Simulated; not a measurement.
# One crystal, many levels of theory: GaP (zincblende (110) film, 7 layers)

What gap does each level of theory give for GaP (zincblende (110) film, 7 layers), and in what time?

Calculated with an electronic-structure code; density functionals, hybrids and G0W0, plane waves, PAW.

## Step 1: Starting point

The cell holds 14 atoms: 7 Ga and 7 P. Its edges and angles: a = 3.854 Å, b = 5.450 Å, c = 46.700 Å, α = 90.0°, β = 90.0°, γ = 90.0°. It derives from GaP. Vacuum lies along c.

The structure was relaxed with LDA (ions only). The runs that relaxed it are not among those shown. The default PAW set here is soft_2. Its files were made with PBE. The Coulomb interaction is cut off across the vacuum.

## Step 2: LDA on the 6×4×1 mesh

Levels along a band path and on the mesh show where this functional puts the band edges.

This step: DFT, LDA, plane waves, PAW.

File input.yaml:

```yaml
crystal:
  lattice:
    - [3.8540855109, 0.0, 0.0]
    - [0.0, 5.4505, 0.0]
    - [0.0, 0.0, 46.7]
  atoms:
    - { symbol: Ga, position: [0.0, 0.0574055427, 0.387513044] }
    - { symbol: P, position: [0.5, 0.2617160879, 0.3743687915] }
    - { symbol: Ga, position: [0.5, 0.4851142704, 0.4174426372] }
    - { symbol: P, position: [0.0, 0.7319838638, 0.4190356087] }
    - { symbol: Ga, position: [0.0, -0.0107155935, 0.4597507363] }
    - { symbol: P, position: [0.5, 0.2384799374, 0.4591019747] }
    - { symbol: Ga, position: [0.5, 0.487015628, 0.5] }
    - { symbol: P, position: [0.0, 0.7350161543, 0.5] }
    - { symbol: Ga, position: [0.0, -0.0107155935, 0.5402492637] }
    - { symbol: P, position: [0.5, 0.2384799374, 0.5408980253] }
    - { symbol: Ga, position: [0.5, 0.4851142704, 0.5825573628] }
    - { symbol: P, position: [0.0, 0.7319838638, 0.5809643913] }
    - { symbol: Ga, position: [0.0, 0.0574055427, 0.612486956] }
    - { symbol: P, position: [0.5, 0.2617160879, 0.6256312085] }
  periodic: [true, true, false]
kpoints:
  mp_grid: { grid: [6, 4, 1] }
  band_path:
    path: [[0, 0, 0], [0.5, 0, 0], [0.5, 0.5, 0], [0, 0.5, 0], [0, 0, 0]]
    npoints: 6
hamiltonian:
  xc: lda
scf:
  occupations: { method: fermi_dirac, width: 0.02 }
  n_extra_bands: 8
output:
  eigenvalues: true
  write_density: true
  write_potential: true
  elf: true
  volumetric_format: npy
```

Launch:

```console
> dft run input.yaml --threads 3 --pin off --max-ram 64512MiB --backend cuda --events-out ev --progress --plain --runs-dir out --devices 1 --max-vram 24GiB  # rebuilt from the run's record
```

Numbers of over 12 decimals in the logs are rounded to 6 here.

The log of the run:

```text
scf.n_extra_bands = 8 over 63 filled bands (N_el = 126.0): the run solves 71 bands
GPUs: using 1 of 1 available (devices: 1).
Engine: dft, x86_64-unknown-linux-gnu
Pseudopotentials: kind: paw
Pseudopotential: Ga, paw, valence charge 13, recommended cutoff 420 eV (normal), Ga.paw
Pseudopotential: P, paw, valence charge 5, recommended cutoff 420 eV (normal), P.paw
Functional definition: SPW92
  exchange = slater_x
  correlation = pw_c
device memory: the entry about to start is reckoned to put 7.8 GiB on a device that reports 70.6 GiB free (of which the cap on the GPU budget leaves the run 24.0 GiB)
GPU FFT provider: cuFFT
GPU libraries: cuBLAS 13.8.2, cuFFT 12.4.0, cuSOLVER 12.3.4
Crystal: 14 atoms, lattice volume = 981.013 Å³
Basis set: ecut = 420 eV, 19215 PW (Γ)
Bands: 71, of which v1, the nominal top of the filled ones, is band 63 counted from 1 (62 counted from 0)
Symmetry: 4 space group operations
Space group: Pmm2 (ITA 25), of the structure as read, at distance tolerance 9.9e-5 Å
k-points: 12 of 24 (time reversal used)
Non-local potential: Ga, projectors of the file, l = 0: 2, l = 1: 2, l = 2: 3, l = 3: 1
Non-local potential: P, projectors of the file, l = 0: 2, l = 1: 2, l = 2: 2
PAW form: soft (Blöchl's): semilocal exchange-correlation on the pseudo side does not see the compensation charge
PAW frozen core: Ga, regenerated for the run's functional, and the local potential with it (the file was generated under x = pbe(κ = 0.804, μ = 0.219515), c = pbe(β = 0.066725))
PAW frozen core: P, regenerated for the run's functional, and the local potential with it (the file was generated under x = pbe(κ = 0.804, μ = 0.219515), c = pbe(β = 0.066725))
PAW one-centre angular grid: Ga, 590 points (default); XC on 64 Gauss nodes
PAW one-centre angular grid: P, 110 points (default); XC on 64 Gauss nodes
Initial density: superposition of atomic densities (neutral atoms: chi_scale 0, normalization atom), corrected by the library's trained network
Initial wavefunctions: pseudopotential atomic-orbital guess
GPU buffer pool allocated for 345600 grid points (all kernels)
GPU transforms: local potential and band sums: pruned to the plane-wave sphere, on 25×40×320
Functional: x = slater, c = lda
SCF iter   1: F=—  HF=-31033.737979 eV  |F-HF|=—  |Δ(HF+E_count)|=         —  Δρ=3.42e-3  dr2=1.23e-1  ethr=1.77e-3  ⟨swp⟩=10.8  Hψ=5036  notcnv=0  defer=1
preconditioner: auto → Resta (q_TF=auto, 1.938 Å⁻¹)  ε∞=2.0  [insulator: Δε(μ)=0.753 eV  Ē_g=12.992 eV  σ=0.020 eV  W_gap=1.00  n_scr=104 (ndim 8)  ℏωp=13.3 eV  f_vac=0.686  D(μ)=0.00/eV (n_scr^D=0)  ε∞_Penn≈2.0  vacuum switching on, ρ_ref=1.2e-2 e/Å³]
SCF iter   2: F=—  HF=-31033.706191 eV  |F-HF|=—  |Δ(HF+E_count)|=   3.18e-2  Δρ=1.58e-3  dr2=5.45e-2  ethr=9.77e-5  ⟨swp⟩=4.5  Hψ=1935  notcnv=0  defer=22
SCF iter   3: F=—  HF=-31033.704838 eV  |F-HF|=—  |Δ(HF+E_count)|=   1.35e-3  Δρ=8.85e-4  dr2=4.53e-2  ethr=4.33e-5  ⟨swp⟩=4.6  Hψ=1243  notcnv=0  defer=22
SCF iter   4: F=—  HF=-31033.699539 eV  |F-HF|=—  |Δ(HF+E_count)|=   5.30e-3  Δρ=3.00e-4  dr2=5.87e-4  ethr=3.59e-5  ⟨swp⟩=3.5  Hψ=1203  notcnv=0  defer=23
SCF iter   5: F=—  HF=-31033.699178 eV  |F-HF|=—  |Δ(HF+E_count)|=   3.61e-4  Δρ=6.98e-5  dr2=9.07e-5  ethr=4.66e-7  ⟨swp⟩=3.5  Hψ=2216  notcnv=0  defer=23
SCF iter   6: F=—  HF=-31033.699370 eV  |F-HF|=—  |Δ(HF+E_count)|=   1.92e-4  Δρ=2.50e-5  dr2=9.82e-6  ethr=7.20e-8  ⟨swp⟩=2.7  Hψ=1821  notcnv=0  defer=23
SCF iter   7: F=—  HF=-31033.699369 eV  |F-HF|=—  |Δ(HF+E_count)|=   5.98e-7  Δρ=7.76e-6  dr2=1.52e-6  ethr=7.79e-9  ⟨swp⟩=3.0  Hψ=1878  notcnv=0  defer=23
SCF iter   8: F=—  HF=-31033.699369 eV  |F-HF|=—  |Δ(HF+E_count)|=   1.46e-7  Δρ=2.74e-6  dr2=1.13e-7  ethr=1.21e-9  ⟨swp⟩=2.7  Hψ=1577  notcnv=0  defer=23
SCF iter   9: F=-31033.699369 eV  HF=-31033.699369 eV  |F-HF|=1.61e-8  |Δ(HF+E_count)|=   3.21e-9  Δρ=1.31e-6  dr2=2.10e-8  ethr=7.94e-11  ⟨swp⟩=12.8  Hψ=2999  notcnv=0
SCF 1 converged in 9 iterations: F = -31033.699369 eV  dr2 = 2.10e-8
[...]
device memory: the entry about to start is reckoned to put 5.3 GiB on a device that reports 73.4 GiB free (of which the cap on the GPU budget leaves the run 23.9 GiB)
NSCF: frozen V_eff on 25 k-points
WARN: The output density's exchange-correlation potential varies sharply where the density is thin. Do not read a vacuum level from v_tot or v_xc, or from such a field of the output density. On a cell that repeats whose density bears no net charge and no dipole along the vacuum's axis use v_es (v_loc + v_h of the components); under efield.dipole_correction with no amplitude use v_es + v_field, which holds any externa [...]
SCF converged after 9 iterations
Free energy (F): -31033.699369 eV
Harris-Foulkes:  -31033.699369 eV  (|F-HF|=1.61e-8)
Internal energy: -31033.699369 eV  (E = F + TS)
E sigma→0 (E₀):  -31033.699369 eV
Fermi energy:    -5.116965 eV
--- Per-component energies (eV) ---
  E_band       = -1997.459582
  E_kinetic    = 1304.322274
  E_local      = -520474.747637  (includes V_loc(G=0)·N_el)
  E_nonlocal   = 3232.550838
  E_hartree    = 258862.915776
  E_xc         = -909.018332
  E_vxc        = -835.024927  (∫ρ·V_xc dr)
  E_paw        = -17167.460124  (= ΣΔE_a)
  E_vpaw       = -2950.425029  (= ΣTr[D̂ρ^β])
  E_aug_tail   = -0.000812  (compensation charges beyond the density's cutoff)
  E_ewald      = 244104.817829
  E_core_change = 12.920820  (= ΣΔE_core)
  E_smearing   = -0.000000  (= −TS)
  E_closure    = 0.000000  (closes the sum)
  Σ components = -31033.699369   (vs F -31033.699369, Δ=0.00e0)
--- Band table (eV; the first three rows and the last of 12) ---
[... rows of the band table ...]
```

Wall time 10 s (1 × NVIDIA H100 80GB HBM3 (shared by 3 runs) with 3 threads of AMD EPYC 7R13 (Zen 3), shared host); peak memory 1.4 GiB.

The column dr2 measures how far the density is from self-consistency, as an energy; F and HF (Harris–Foulkes) agree once it is small.

Numbers from this step:

- filled bands: 63
- gap: 0.8562 eV
- valence top at: Γ
- conduction bottom at: X
- least direct gap: 1.520 eV
- cell height: 46.7 Å
- thickness between outer atoms: 11.73 Å
- ionisation potential (top face): 5.545 eV
- electron affinity (top face): 4.689 eV

Over mesh and path the gap is 0.856 eV, from k = Γ to k = (0.500, 0.000, 0.000). The least direct gap found is 1.520 eV, at k = (0.500, 0.000, 0.000). The program's warnings for this run: xc potential rough in thin density.

## Step 3: LDA+SOC on the 6×4×1 mesh

This run has two-component orbitals with spin-orbit coupling.

This step: DFT, LDA with spin-orbit coupling, plane waves, PAW.

input.yaml, as its differences from that of step 2:

```diff
@@ -24,4 +24,4 @@
   band_path:
-    path: [[0, 0, 0], [0.5, 0, 0], [0.5, 0.5, 0], [0, 0.5, 0], [0, 0, 0]]
-    npoints: 6
+    path: [[0.0, 0.0, 0.0], [0.5, 0.0, 0.0], [0.5, 0.5, 0.0], [0.0, 0.5, 0.0]]
+    npoints: 1
 hamiltonian:
@@ -30,8 +30,7 @@
   occupations: { method: fermi_dirac, width: 0.02 }
-  n_extra_bands: 8
+  n_extra_bands: 16
+magnetization:
+  noncollinear: true
+  spin_orbit: true
 output:
   eigenvalues: true
-  write_density: true
-  write_potential: true
-  elf: true
-  volumetric_format: npy
```

The log of the run:

```text
[...]
GPUs: using 1 of 1 available (devices: 1).
[...]
non-collinear run that drives no moment, with spin-orbit: no starting moment large enough to seed its density (crystal.atoms[].spin), no starting occupations that ask for one, no magnetisation constraint and no magnetic field, so the semilocal B_xc is pinned to zero
[...]
GPU FFT provider: cuFFT
GPU libraries: cuBLAS 13.8.2, cuFFT 12.4.0, cuSOLVER 12.3.4
Crystal: 14 atoms, lattice volume = 981.013 Å³
Basis set: ecut = 420 eV, 19215 PW (Γ)
Bands: 142, of which v1, the nominal top of the filled ones, is band 126 counted from 1 (125 counted from 0)
Symmetry: 4 space group operations + 4 with time reversal
[...]
k-points: 12 of 24 (time reversal used)
Projection manifold: j_resolved (fully-relativistic pseudo-atomic orbitals)
[...]
GPU buffer pool allocated for 345600 grid points (all kernels)
[...]
site 3: m = (+0.0000, +0.0000, +0.0000) μB, |m| = 0.0000 μB  (R = 0.95 Å)
  site 4: m = (+0.0000, +0.0000, +0.0000) μB, |m| = 0.0000 μB  (R = 0.96 Å)
  site 5: m = (+0.0000, +0.0000, +0.0000) μB, |m| = 0.0000 μB  (R = 0.97 Å)
  site 6: m = (+0.0000, +0.0000, +0.0000) μB, |m| = 0.0000 μB  (R = 0.97 Å)
  site 7: m = (+0.0000, +0.0000, +0.0000) μB, |m| = 0.0000 μB  (R = 0.96 Å)
  site 8: m = (+0.0000, +0.0000, +0.0000) μB, |m| = 0.0000 μB  (R = 0.96 Å)
  site 9: m = (+0.0000, +0.0000, +0.0000) μB, |m| = 0.0000 μB  (R = 0.97 Å)
  site 10: m = (+0.0000, +0.0000, +0.0000) μB, |m| = 0.0000 μB  (R = 0.97 Å)
  site 11: m = (+0.0000, +0.0000, +0.0000) μB, |m| = 0.0000 μB  (R = 0.95 Å)
  site 12: m = (+0.0000, +0.0000, +0.0000) μB, |m| = 0.0000 μB  (R = 0.95 Å)
  site 13: m = (+0.0000, +0.0000, +0.0000) μB, |m| = 0.0000 μB  (R = 0.95 Å)
Free energy (F): -31034.236993 eV
[...]
Internal energy: -31034.236993 eV  (E = F + TS)
E sigma→0 (E₀):  -31034.236993 eV
Fermi energy:    -5.115044 eV
[...]
--- Band table (eV; the first three rows and the last of 12) ---
[... rows of the band table ...]
[key lines of the parts left out:]
SCF converged after 11 iterations
Magnetization: |M| = 0.0000 μB,  M = (+0.0000, +0.0000, +0.0000) μB
```

Wall time 9.6 s (1 × NVIDIA H100 80GB HBM3 (shared by 3 runs) with 3 threads); peak memory 1.6 GiB; 14 s of CPU time.

Numbers from this step:

* gap: 0.8521 eV
* valence top at: Γ
* conduction bottom at: X
* least direct gap: 1.521 eV
* cell height: 46.7 Å
* thickness between outer atoms: 11.73 Å
* ionisation potential (top face): 5.541 eV
* electron affinity (top face): 4.689 eV

Over mesh and listed points the gap is 0.852 eV, from k = Γ to k = (0.500, 0.000, 0.000). The least direct gap found is 1.521 eV, at k = (0.500, 0.000, 0.000). LDA+SOC against LDA: 0.852 − 0.856 = −0.004 eV, with the same mesh, set of files (read in its fully relativistic form for the spin-orbit run) and cutoff, and both edges at the same k points. The spin-orbit run sees mesh and listed points alone, so its gap is an upper bound: the coupling can move an edge off these points, the more so as this crystal has no centre of inversion, and the change over the zone, its sign included where it is small, is not known.

## Step 4: HSE06 on the 6×4×1 mesh

HSE06 mixes in a quarter of exact exchange at short range.

This step: DFT, HSE06, plane waves, PAW.

input.yaml, as its differences from that of step 3:

```diff
@@ -27,9 +27,6 @@
 hamiltonian:
-  xc: lda
+  xc: hse06
 scf:
-  occupations: { method: fermi_dirac, width: 0.02 }
-  n_extra_bands: 16
-magnetization:
-  noncollinear: true
-  spin_orbit: true
+  occupations: { method: fixed }
+  n_extra_bands: 8
 output:
```

The log of the run:

```text
[...]
GPUs: using 1 of 1 available (devices: 1).
[...]
davidson cushion auto → on  (no smearing: the cushion is to keep the highest requested band from converging to the state above it; pin scf.eigensolver.cushion to override)
[...]
GPU FFT provider: cuFFT
GPU libraries: cuBLAS 13.8.2, cuFFT 12.4.0, cuSOLVER 12.3.4
Crystal: 14 atoms, lattice volume = 981.013 Å³
Basis set: ecut = 420 eV, 19215 PW (Γ)
[...]
Free energy (F): -31781.944212 eV
Frozen-core exchange: fock
[...]
Internal energy: -31781.944212 eV  (E = F + TS)
E sigma→0 (E₀):  -31781.944212 eV
Fermi energy:    -5.865604 eV
[...]
--- Band table (eV; the first three rows and the last of 12) ---
[... rows of the band table ...]
  the weakly bound empty levels are not read free of the cell's end (exact_exchange)
```

Elapsed: 85 s, on 1 × NVIDIA H100 80GB HBM3 (shared by 3 runs) with 3 threads; peak memory 2.8 GiB; 2.8 min of CPU time.

Numbers from this step:

```
gap                             : 1.620 eV
valence top at                  : Γ
conduction bottom at            : X
least direct gap                : 2.324 eV
ionisation potential (top face) : 5.866 eV
electron affinity (top face)    : 4.245 eV
exact-exchange fraction         : 0.25
```

Over mesh and listed points the gap is 1.620 eV, from k = Γ to k = (0.500, 0.000, 0.000). The least direct gap found is 2.324 eV, at k = (0.500, 0.000, 0.000). HSE06 against LDA: 1.620 − 0.856 = +0.764 eV, with the same mesh, files and cutoff, and both edges at the same k points.

## Step 5: G0W0@LDA, 6×4×1 mesh, 1035 empty bands, screening to 60 eV

G0W0 replaces the xc potential by a self-energy built once from the orbitals of the start. Levels are corrected in the window of bands that the input names, at points of the mesh.

This step: G0W0 on LDA, plane waves, PAW.

input.yaml, as its differences from that of step 4:

```diff
@@ -23,11 +23,12 @@
   mp_grid: { grid: [6, 4, 1] }
-  band_path:
-    path: [[0.0, 0.0, 0.0], [0.5, 0.0, 0.0], [0.5, 0.5, 0.0], [0.0, 0.5, 0.0]]
-    npoints: 1
 hamiltonian:
-  xc: hse06
+  xc: lda
 scf:
   occupations: { method: fixed }
-  n_extra_bands: 8
-output:
-  eigenvalues: true
+  convergence: { dr2_threshold: 1.0e-10 }
+gw:
+  n_empty_bands: 1035
+  ecut_chi: 60.0
+  qp_bands: [v2, c2]
+  qp_kpoints: band_edges
+  screening: { model: contour_deformation }
```

The log of the run:

```text
GPUs: using 1 of 1 available (devices: 1).
[...]
GPU FFT provider: cuFFT
GPU libraries: cuBLAS 13.8.2, cuFFT 12.4.0, cuSOLVER 12.3.4
Crystal: 14 atoms, lattice volume = 981.013 Å³
Basis set: ecut = 420 eV, 19215 PW (Γ)
Bands: 77, of which v1, the nominal top of the filled ones, is band 63 counted from 1 (62 counted from 0)
Symmetry: 4 space group operations
[...]
k-points: 12 of 24 (time reversal used)
[...]
1    65     -3.6998    -8.3856    -3.5342   -12.6194  0.7597    -2.9892    -3.0003  root
[...]
11    62     -6.2924   -15.7518     1.6682   -13.7848  0.7277    -6.5935    -6.5913  root
    11    63     -6.0539   -15.6423     1.6786   -13.6693  0.7241    -6.3505    -6.3483  root
    11    64     -4.1317    -8.2070    -3.4720   -12.3730  0.7618    -3.4270    -3.4376  root
    11    65     -3.4572    -7.9117    -3.5988   -12.1559  0.7471    -2.7993    -2.8119  root
[key lines of the parts left out:]
SCF converged after 12 iterations
Free energy (F): -31033.699369 eV
Fermi energy:    -5.545087 eV
```

Elapsed: 1.9 min, on 1 × NVIDIA H100 80GB HBM3 (shared by 3 runs) with 3 threads; peak memory 7.8 GiB.

Numbers from this step:

| Quantity | Value |
| --- | --- |
| bands summed | 1098 |
| plane waves in the screening matrix | 1045 |
| G0W0 gap over the corrected points | 1.562 eV |
| k of the valence top | 0, 0, 0 |
| k of the conduction bottom | -0.5, 0, 0 |
| starting gap on the mesh | 0.8562 eV |
| Z at the valence top | 0.7533 |
| Z at the conduction bottom | 0.7669 |
| least direct G0W0 gap over the corrected points | 2.299 eV |

Over 7 of 12 irreducible mesh points the G0W0 gap is 1.562 eV, from k = Γ to k = (-0.500, 0.000, 0.000). The LDA gap of this run on the mesh is 0.856 eV. The two states that bound the G0W0 gap lie that far apart at the start, so the correction of the gap is 1.562 − 0.856 = +0.706 eV.

## Step 6: Gap and time by level

Each gap is the least one over the points named; times are wall times on shared hosts, not benchmarks. A G0W0 time includes the run's own self-consistent start. Runs with listed points see these and the mesh alone, so an edge that moves elsewhere is missed. Symmetry makes (0.500, 0.000, 0.000) and (-0.500, 0.000, 0.000) one point.

```csv
level,mesh,"files, cutoff","bands summed, screening",points,gap (eV),valence top,conduction bottom,least direct gap (eV),time
LDA,6×4×1,"soft_2 PAW, 420 eV",-,mesh and path,0.856,Γ,"(0.500, 0.000, 0.000)",1.520,10 s
LDA+SOC,6×4×1,"soft_2 PAW, 420 eV",-,mesh and listed points,0.852,Γ,"(0.500, 0.000, 0.000)",1.521,9.6 s
HSE06,6×4×1,"soft_2 PAW, 420 eV",-,mesh and listed points,1.620,Γ,"(0.500, 0.000, 0.000)",2.324,85 s
G0W0@LDA,6×4×1,"soft_2 PAW, 420 eV","1098, 60 eV",7 of 12 irreducible mesh points,1.562,Γ,"(-0.500, 0.000, 0.000)",2.299,1.9 min
```

## Step 7: Results

```json
{"LDA, over mesh and path": "0.856 eV", "LDA+SOC, over mesh and listed points": "0.852 eV", "HSE06, over mesh and listed points": "1.620 eV", "G0W0@LDA, over 7 of 12 irreducible mesh points": "1.562 eV", "known limits": "finite bands, screening cutoff and k mesh; no spin-orbit coupling in G0W0; d shells not analysed"}
```

The rows run from 0.852 eV (LDA+SOC) to 1.620 eV (HSE06). They differ in the points over which the gap was sought as well as in level, so only pairs that share these are like for like. LDA+SOC against LDA: 0.852 − 0.856 = −0.004 eV, with the same mesh, set of files (read in its fully relativistic form for the spin-orbit run) and cutoff, and both edges at the same k points. The spin-orbit run sees mesh and listed points alone, so its gap is an upper bound: the coupling can move an edge off these points, the more so as this crystal has no centre of inversion, and the change over the zone, its sign included where it is small, is not known. HSE06 against LDA: 1.620 − 0.856 = +0.764 eV, with the same mesh, files and cutoff, and both edges at the same k points. G0W0@LDA moves the gap of its own start on the mesh by 1.562 − 0.856 = +0.706 eV, between the same two levels. Both edges that LDA shows over mesh and path lie at k points where levels were corrected. Levels at other points were not corrected, so a lower G0W0 gap elsewhere in the zone is not ruled out. What spin-orbit coupling does to the G0W0 levels was not computed, so no sum with the G0W0 gap is formed. For G0W0@LDA: no second run with other bands and screening cutoff is shown, so the distance to the basis limit is not known. The G0W0 runs are scalar-relativistic. One-shot GW is known to converge slowly in bands for compounds with shallow d shells. The cell holds Ga; the filling of the d shell and its place against the gap were not analysed here. No pair of G0W0 runs that differ in the mesh alone is shown (6×4×1 is a supercell whose nearest images lie 22 Å apart), so the error from the mesh is not known here. G0W0 is shown with one set of atomic data (soft_2 PAW), so the error from the files is not known here.

[Paths, hosts, dates, memory and timing lines, banners, echoed tables and standing remarks are left out of the program output.]

[Logs are printed without paths, hosts, clocks, repeated set-up lines and the standing remarks that a program may print on its own settings, such as how far it seeks lower states.]

[Runs of the session that timed out or met a known fault of the program may be left out.]

[Cells called generated may have been cut or substituted from an entry of the Crystallography Open Database or the Materials Project.]

[Hosts, paths, dates, database ids (printed as entryN), source tags and the programs' standing remarks are cut or masked in the printed files.]
